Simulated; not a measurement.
# Simulated STM of Ir(111)-(√3×√3)R30°-Ce surface alloy, part 3 of 3

Aim: Tersoff-Hamann images and vacuum spectra of Ir(111)-(√3×√3)R30°-Ce surface alloy.

Plane-wave DFT, PBE-D3(BJ), built-in PAW (the session's first sound run).

So far, work function, upper face (eV): step 2 (relaxing the slab) 2.53; step 3 (band densities for the images) 2.53.

## Step 4: Varying the input

Level of this step: plane-wave DFT, PBE-D3(BJ), built-in PAW; Tersoff-Hamann images.

A run with a changed input: it repeats the earlier run that gave the images with kpoints.mp_grid.grid from [18, 18, 1] to [4, 4, 1]; its output block differs too.

Contents of input.yaml:

```yaml
crystal:
  lattice:
    - [4.7030203061, 0.0, 0.0]
    - [2.3515101531, 4.0729350596, 0.0]
    - [0.0, 0.0, 24.9590751011]
  atoms:
    - { symbol: Ir, position: [0.0, 0.0, 0.3405574912] }
    - { symbol: Ir, position: [0.3333333333, 0.3333333333, 0.3405574912] }
    - { symbol: Ir, position: [0.6666666667, 0.6666666667, 0.3405574912] }
    - { symbol: Ir, position: [1.7e-09, 0.6666666667, 0.4293839011] }
    - { symbol: Ir, position: [0.3333333317, 1.7e-09, 0.4293839011] }
    - { symbol: Ir, position: [0.6666666667, 0.3333333317, 0.4293839011] }
    - { symbol: Ir, position: [-0.0048045352, 0.3381378685, 0.51780178] }
    - { symbol: Ir, position: [0.3381378685, 0.6666666667, 0.51780178] }
    - { symbol: Ir, position: [0.6666666667, -0.0048045352, 0.51780178] }
    - { symbol: Ir, position: [0.0, 0.0, 0.6044695563] }
    - { symbol: Ir, position: [0.3333333333, 0.3333333333, 0.6044695563] }
    - { symbol: Ce, position: [0.6666666667, 0.6666666667, 0.6403373355] }
kpoints:
  mp_grid: { grid: [4, 4, 1] }
hamiltonian:
  xc: pbe
  dispersion: d3bj
scf:
  occupations: { method: fermi_dirac, width: 0.05 }
  convergence: { dr2_threshold: 1.0e-09 }
  n_extra_bands: 25
efield:
  axis: 3
  dipole_correction: true
  ramp_position: 0.97
  ramp_width: 0.06
output:
  band_densities: [{ e_range: [-0.5, 0] }, { e_range: [0, 0.5] }]
  write_potential: true
  write_density: true
  volumetric_format: npy
```

On the command line:

```bash
$ dft run input.yaml --threads 4 --pin off --max-ram 6144MiB --backend cpu --events-out ev --progress --plain --runs-dir out
```

Numbers of over 12 decimals in the logs are rounded to 6 here.

Output:

```text
[...]
Crystal: 12 atoms, lattice volume = 478.093 Å³
Basis set: ecut = 420 eV, 9317 PW (Γ)
Bands: 125, of which v1, the nominal top of the filled ones, is band 100 counted from 1 (99 counted from 0)
Symmetry: 6 space group operations
[...]
k-points: 4 of 16 (time reversal used)
[...]
SCF iter   1: F=—  HF=-137868.105138 eV  |F-HF|=—  |Δ(HF+E_count)|=         —  Δρ=2.60e-2  dr2=2.27e1  ethr=1.77e-3  p=0.361 e·Å  D=1.37e-1 V/Å  ΔV_dip=-3.41 eV  dr2_dipole=8.89e0  V_vac-E_F(+/−)=1.99/5.40 eV  ⟨swp⟩=7.5  Hψ=2011  notcnv=0  defer=6
[...]
SCF iter  13: F=-137867.878294 eV  HF=-137867.878294 eV  |F-HF|=1.46e-10  |Δ(HF+E_count)|=  3.78e-10  Δρ=1.31e-7  dr2=1.56e-10  ethr=1.00e-12  p=0.320 e·Å  D=1.21e-1 V/Å  ΔV_dip=-3.02 eV  dr2_dipole=8.01e-12  V_vac-E_F(+/−)=2.49/5.51 eV  ⟨swp⟩=15.2  Hψ=1466  notcnv=0
SCF 1 converged in 13 iterations: F = -137867.878294 eV  dr2 = 1.56e-10
[...]
SCF converged after 13 iterations
Free energy (F): -137867.878294 eV
[...]
Internal energy: -137867.745167 eV  (E = F + TS)
E sigma→0 (E₀):  -137867.811731 eV
Entropy (-TS):   -0.133127 eV (-11.094 meV/atom)
Fermi energy:    6.788038 eV
Dipole field:    D = 0.121100 V/Å  (p = 0.319959 e·Å, saw-weighted, corrected)
Work function:   Φ+ = 2.4923 eV   Φ− = 5.5149 eV
[...]
--- Band table (eV) ---
  k-point 0: bands = [... 96 lower, 6.3601, 6.3601, 6.6387, 6.7236, 6.8411, 6.9729, 6.9729, 7.1379, ... 21 higher]
  k-point 1: bands = [... 96 lower, 6.1556, 6.4386, 6.5004, 6.7283, 6.8337, 7.0265, 7.1701, 7.2164, ... 21 higher]
  k-point 2: bands = [... 96 lower, 6.6021, 6.8069, 6.8654, 6.9770, 6.9976, 7.0843, 7.1235, 7.2404, ... 21 higher]
  k-point 3: bands = [... 96 lower, 6.2720, 6.3935, 6.5542, 6.7721, 6.8470, 7.0839, 7.2340, 7.3366, ... 21 higher]
--- Band densities, each state counted as filled ---
  window                                       electrons  max residual (eV)  cut levels
  e_range: [-0.5, 0]                            5.750000             3.0e-6           0
  e_range: [0, 0.5]                             8.750000             2.4e-5           0
```

It took 8.1 s on 4 threads of Intel Xeon Platinum 8375C at 2.90GHz (Ice Lake), shared host; peak memory 1.3 GiB; 25 s of CPU time.

| quantity | this run | earlier run | difference |
| --- | --- | --- | --- |
| work function, upper face (eV) | 2.492 | 2.528 | -0.035 |
| work function, lower face (eV) | 5.515 | 5.514 | 1.0e-3 |
| dipole along the normal (e·Å) | 0.3200 | 0.3161 | 0.0038 |
| decay constant at -0.5 V (Å⁻¹) | 0.9124 | 0.9483 | -0.036 |
| corrugation at -0.5 V, setpoint from 3.5 Å (Å) | 0.02114 | 0.2099 | -0.19 |
| decay constant at +0.5 V (Å⁻¹) | 0.8400 | 0.8674 | -0.027 |
| corrugation at +0.5 V, setpoint from 3.5 Å (Å) | 0.2020 | 0.1571 | 0.045 |

What moves beyond 0.01 in its unit (for the dipole 0.5 % and 5e-5 e·Å, for corrugations under 0.1 Å a tenth of their size): corrugation at -0.5 V, setpoint from 3.5 Å (-0.189 Å), corrugation at +0.5 V, setpoint from 3.5 Å (+0.0449 Å), decay constant at -0.5 V (-0.0359 Å⁻¹), work function, upper face (-0.0352 eV) and decay constant at +0.5 V (-0.0274 Å⁻¹), among others.

The change shows in the results, which are not taken further.

## Step 5: The same run with other settings: scf.lower_state_search = "standard"

Another changed input: it repeats the earlier run that gave the images with scf.lower_state_search to standard; its output block differs too.

Edit input.yaml of step 4 so:

```diff
@@ -19,3 +19,3 @@
 kpoints:
-  mp_grid: { grid: [4, 4, 1] }
+  mp_grid: { grid: [18, 18, 1] }
 hamiltonian:
@@ -27,2 +27,3 @@
   n_extra_bands: 25
+  lower_state_search: standard
 efield:
```

Output:

```text
[...]
Crystal: 12 atoms, lattice volume = 478.093 Å³
Basis set: ecut = 420 eV, 9317 PW (Γ)
Bands: 125, of which v1, the nominal top of the filled ones, is band 100 counted from 1 (99 counted from 0)
Symmetry: 6 space group operations
[...]
k-points: 37 of 324 (time reversal used)
[...]
SCF iter   1: F=—  HF=-137868.058914 eV  |F-HF|=—  |Δ(HF+E_count)|=         —  Δρ=2.64e-2  dr2=2.55e1  ethr=1.77e-3  p=0.361 e·Å  D=1.37e-1 V/Å  ΔV_dip=-3.41 eV  dr2_dipole=9.96e0  V_vac-E_F(+/−)=1.99/5.40 eV  ⟨swp⟩=7.1  Hψ=18698  notcnv=0  defer=65
[...]
SCF iter  12: F=-137867.814563 eV  HF=-137867.814563 eV  |F-HF|=5.82e-11  |Δ(HF+E_count)|=  6.11e-10  Δρ=1.62e-7  dr2=3.82e-10  ethr=1.00e-12  p=0.316 e·Å  D=1.20e-1 V/Å  ΔV_dip=-2.99 eV  dr2_dipole=2.01e-11  V_vac-E_F(+/−)=2.53/5.51 eV  ⟨swp⟩=15.1  Hψ=14173  notcnv=0
SCF 1 converged in 12 iterations: F = -137867.814563 eV  dr2 = 3.82e-10
[...]
SCF converged after 12 iterations
Free energy (F): -137867.814563 eV
[...]
Internal energy: -137867.698271 eV  (E = F + TS)
E sigma→0 (E₀):  -137867.756417 eV
Entropy (-TS):   -0.116292 eV (-9.691 meV/atom)
Fermi energy:    6.771501 eV
Dipole field:    D = 0.119648 V/Å  (p = 0.316125 e·Å, saw-weighted, corrected)
Work function:   Φ+ = 2.5276 eV   Φ− = 5.5139 eV
[...]
--- Band table (eV; the first three rows and the last of 37) ---
  k-point 0: bands = [... 96 lower, 6.3514, 6.3514, 6.6332, 6.7208, 6.8375, 6.9665, 6.9665, 7.1327, ... 21 higher]
  k-point 1: bands = [... 96 lower, 6.3333, 6.4269, 6.4885, 6.6081, 6.8151, 6.9594, 7.0105, 7.1153, ... 21 higher]
  k-point 2: bands = [... 96 lower, 6.0936, 6.3457, 6.5432, 6.5715, 6.7858, 6.9632, 7.0766, 7.0987, ... 21 higher]
  k-point 36: bands = [... 96 lower, 6.3881, 6.4401, 6.4401, 6.6764, 6.6764, 6.7288, 6.9478, 7.0081, ... 21 higher]
--- Band densities, each state counted as filled ---
  window                                       electrons  max residual (eV)  cut levels
  e_range: [-0.5, 0]                            6.654321             3.5e-6           0
  e_range: [0, 0.5]                             8.222222             1.4e-4           0
```

Wall time 60 s (4 threads); peak memory 2.9 GiB.

Tip height over the top atom over a1 and a2. Constant current at the density 4.970e-05 e/Å^3, sample bias -0.5 V.

Values in Å, 16 rows by 16 columns:
```
3.56 3.56 3.55 3.54 3.51 3.49 3.46 3.45 3.45 3.45 3.46 3.48 3.50 3.52 3.54 3.55
3.55 3.56 3.55 3.54 3.52 3.49 3.46 3.43 3.42 3.42 3.43 3.44 3.47 3.49 3.52 3.54
3.53 3.54 3.54 3.54 3.52 3.49 3.46 3.43 3.40 3.39 3.39 3.41 3.43 3.46 3.49 3.51
3.51 3.53 3.54 3.54 3.52 3.50 3.47 3.43 3.40 3.37 3.37 3.38 3.40 3.43 3.46 3.49
3.49 3.52 3.53 3.53 3.53 3.51 3.48 3.44 3.41 3.38 3.36 3.36 3.37 3.40 3.43 3.46
3.48 3.51 3.52 3.53 3.53 3.52 3.50 3.46 3.43 3.39 3.37 3.36 3.37 3.39 3.42 3.45
3.48 3.50 3.52 3.54 3.54 3.53 3.51 3.49 3.45 3.42 3.39 3.37 3.38 3.39 3.42 3.45
3.48 3.50 3.53 3.54 3.55 3.54 3.53 3.51 3.48 3.45 3.42 3.40 3.40 3.41 3.43 3.45
3.49 3.51 3.53 3.55 3.56 3.56 3.55 3.53 3.50 3.48 3.45 3.43 3.43 3.43 3.44 3.46
3.50 3.51 3.53 3.55 3.56 3.56 3.56 3.55 3.53 3.50 3.48 3.46 3.46 3.46 3.47 3.48
3.51 3.52 3.53 3.54 3.56 3.56 3.56 3.56 3.54 3.52 3.51 3.49 3.49 3.49 3.49 3.50
3.52 3.53 3.53 3.54 3.55 3.56 3.56 3.56 3.55 3.54 3.52 3.52 3.51 3.51 3.52 3.52
3.54 3.54 3.53 3.53 3.54 3.54 3.55 3.55 3.54 3.54 3.53 3.53 3.53 3.53 3.54 3.54
3.55 3.54 3.54 3.53 3.52 3.52 3.53 3.53 3.53 3.53 3.53 3.53 3.54 3.54 3.55 3.55
3.56 3.56 3.54 3.53 3.52 3.51 3.50 3.50 3.51 3.51 3.52 3.53 3.54 3.54 3.56 3.56
3.56 3.56 3.55 3.53 3.51 3.49 3.48 3.48 3.48 3.49 3.50 3.51 3.52 3.54 3.55 3.56
```
Columns: a1 from 0 to 0.938; rows upwards: a2 from 0 to 0.938.

Tip height over the top atom over a1 and a2. Constant current at the density 5.898e-05 e/Å^3, sample bias +0.5 V.

Ten even steps from '0' (3.41 Å) to '9' (3.56 Å):
```
9997643333345689
8988653211234567
7887653210112356
6777654210001234
5677764310000123
4567765321000013
4577876531000113
4678887643111123
5678998764322233
5678999875433344
6678999987554555
6778899987666666
7777788888777778
8877677777777889
9987655666677899
9987654445566789
```
Columns: a1 from 0 to 0.938; rows upwards: a2 from 0 to 0.938.

| quantity | this run | earlier run | difference |
| --- | --- | --- | --- |
| work function, upper face (eV) | 2.528 | 2.528 | -2.4e-11 |
| work function, lower face (eV) | 5.514 | 5.514 | 3.4e-11 |
| dipole along the normal (e·Å) | 0.3161 | 0.3161 | 6.1e-12 |
| decay constant at -0.5 V (Å⁻¹) | 0.9483 | 0.9483 | -2.2e-9 |
| corrugation at -0.5 V, setpoint from 3.5 Å (Å) | 0.2099 | 0.2099 | 1.1e-9 |
| decay constant at +0.5 V (Å⁻¹) | 0.8674 | 0.8674 | -8.1e-9 |
| corrugation at +0.5 V, setpoint from 3.5 Å (Å) | 0.1571 | 0.1571 | -1.8e-9 |

Nothing in the table moves by 0.01 in its unit (for the dipole 0.5 % and 5e-5 e·Å).

## Step 6: Results

```yaml
work_function: 2.53 eV
filled_states_sample_bias_minus_0p1_v_setpoint_the_mean_density_at_3p5_a: corrugation 0.28 Å, highest over Ir
filled_states_sample_bias_minus_0p5_v_setpoint_the_mean_density_at_3p5_a: corrugation 0.21 Å, highest over Ir
filled_states_sample_bias_minus_1_v_setpoint_the_mean_density_at_3p5_a: corrugation 0.29 Å, highest over Ir
empty_states_sample_bias_plus_0p1_v_setpoint_the_mean_density_at_3p5_a: corrugation 0.37 Å, highest over Ir
empty_states_sample_bias_plus_0p5_v_setpoint_the_mean_density_at_3p5_a: corrugation 0.16 Å, highest over Ir
empty_states_sample_bias_plus_1_v_setpoint_the_mean_density_at_3p5_a: corrugation 0.093 Å, highest over Ce
```

**Reading.** The bright spots lie over Ir in the filled states and over Ir or, by bias and height, over Ce in the empty states, with corrugations from 0.093 to 0.37 Å. Between 3 and 5 Å the density falls as exp(−2κz) with κ from 0.68 to 0.98 Å⁻¹, so the current drops by a factor of 3.9 to 7.1 per ångström. Windows of 0.1 eV or less hold few states of the mesh, so their images are sensitive to sampling. The Tersoff-Hamann model takes an s-wave tip and leaves out forces between tip and sample. The in-plane cell was held at the value typed in, not relaxed. The main runs have no spin polarisation; a magnetic state could lie lower and would change these results. Spin-orbit coupling is left out, which matters for the bands of elements this heavy.

[Logs are printed without paths, hosts, clocks, repeated set-up lines and the standing remarks that a program may print on its own settings, such as how far it seeks lower states.]

[Hosts, paths, dates, database ids (printed as entryN), source tags and the programs' standing remarks are cut or masked in the printed files.]
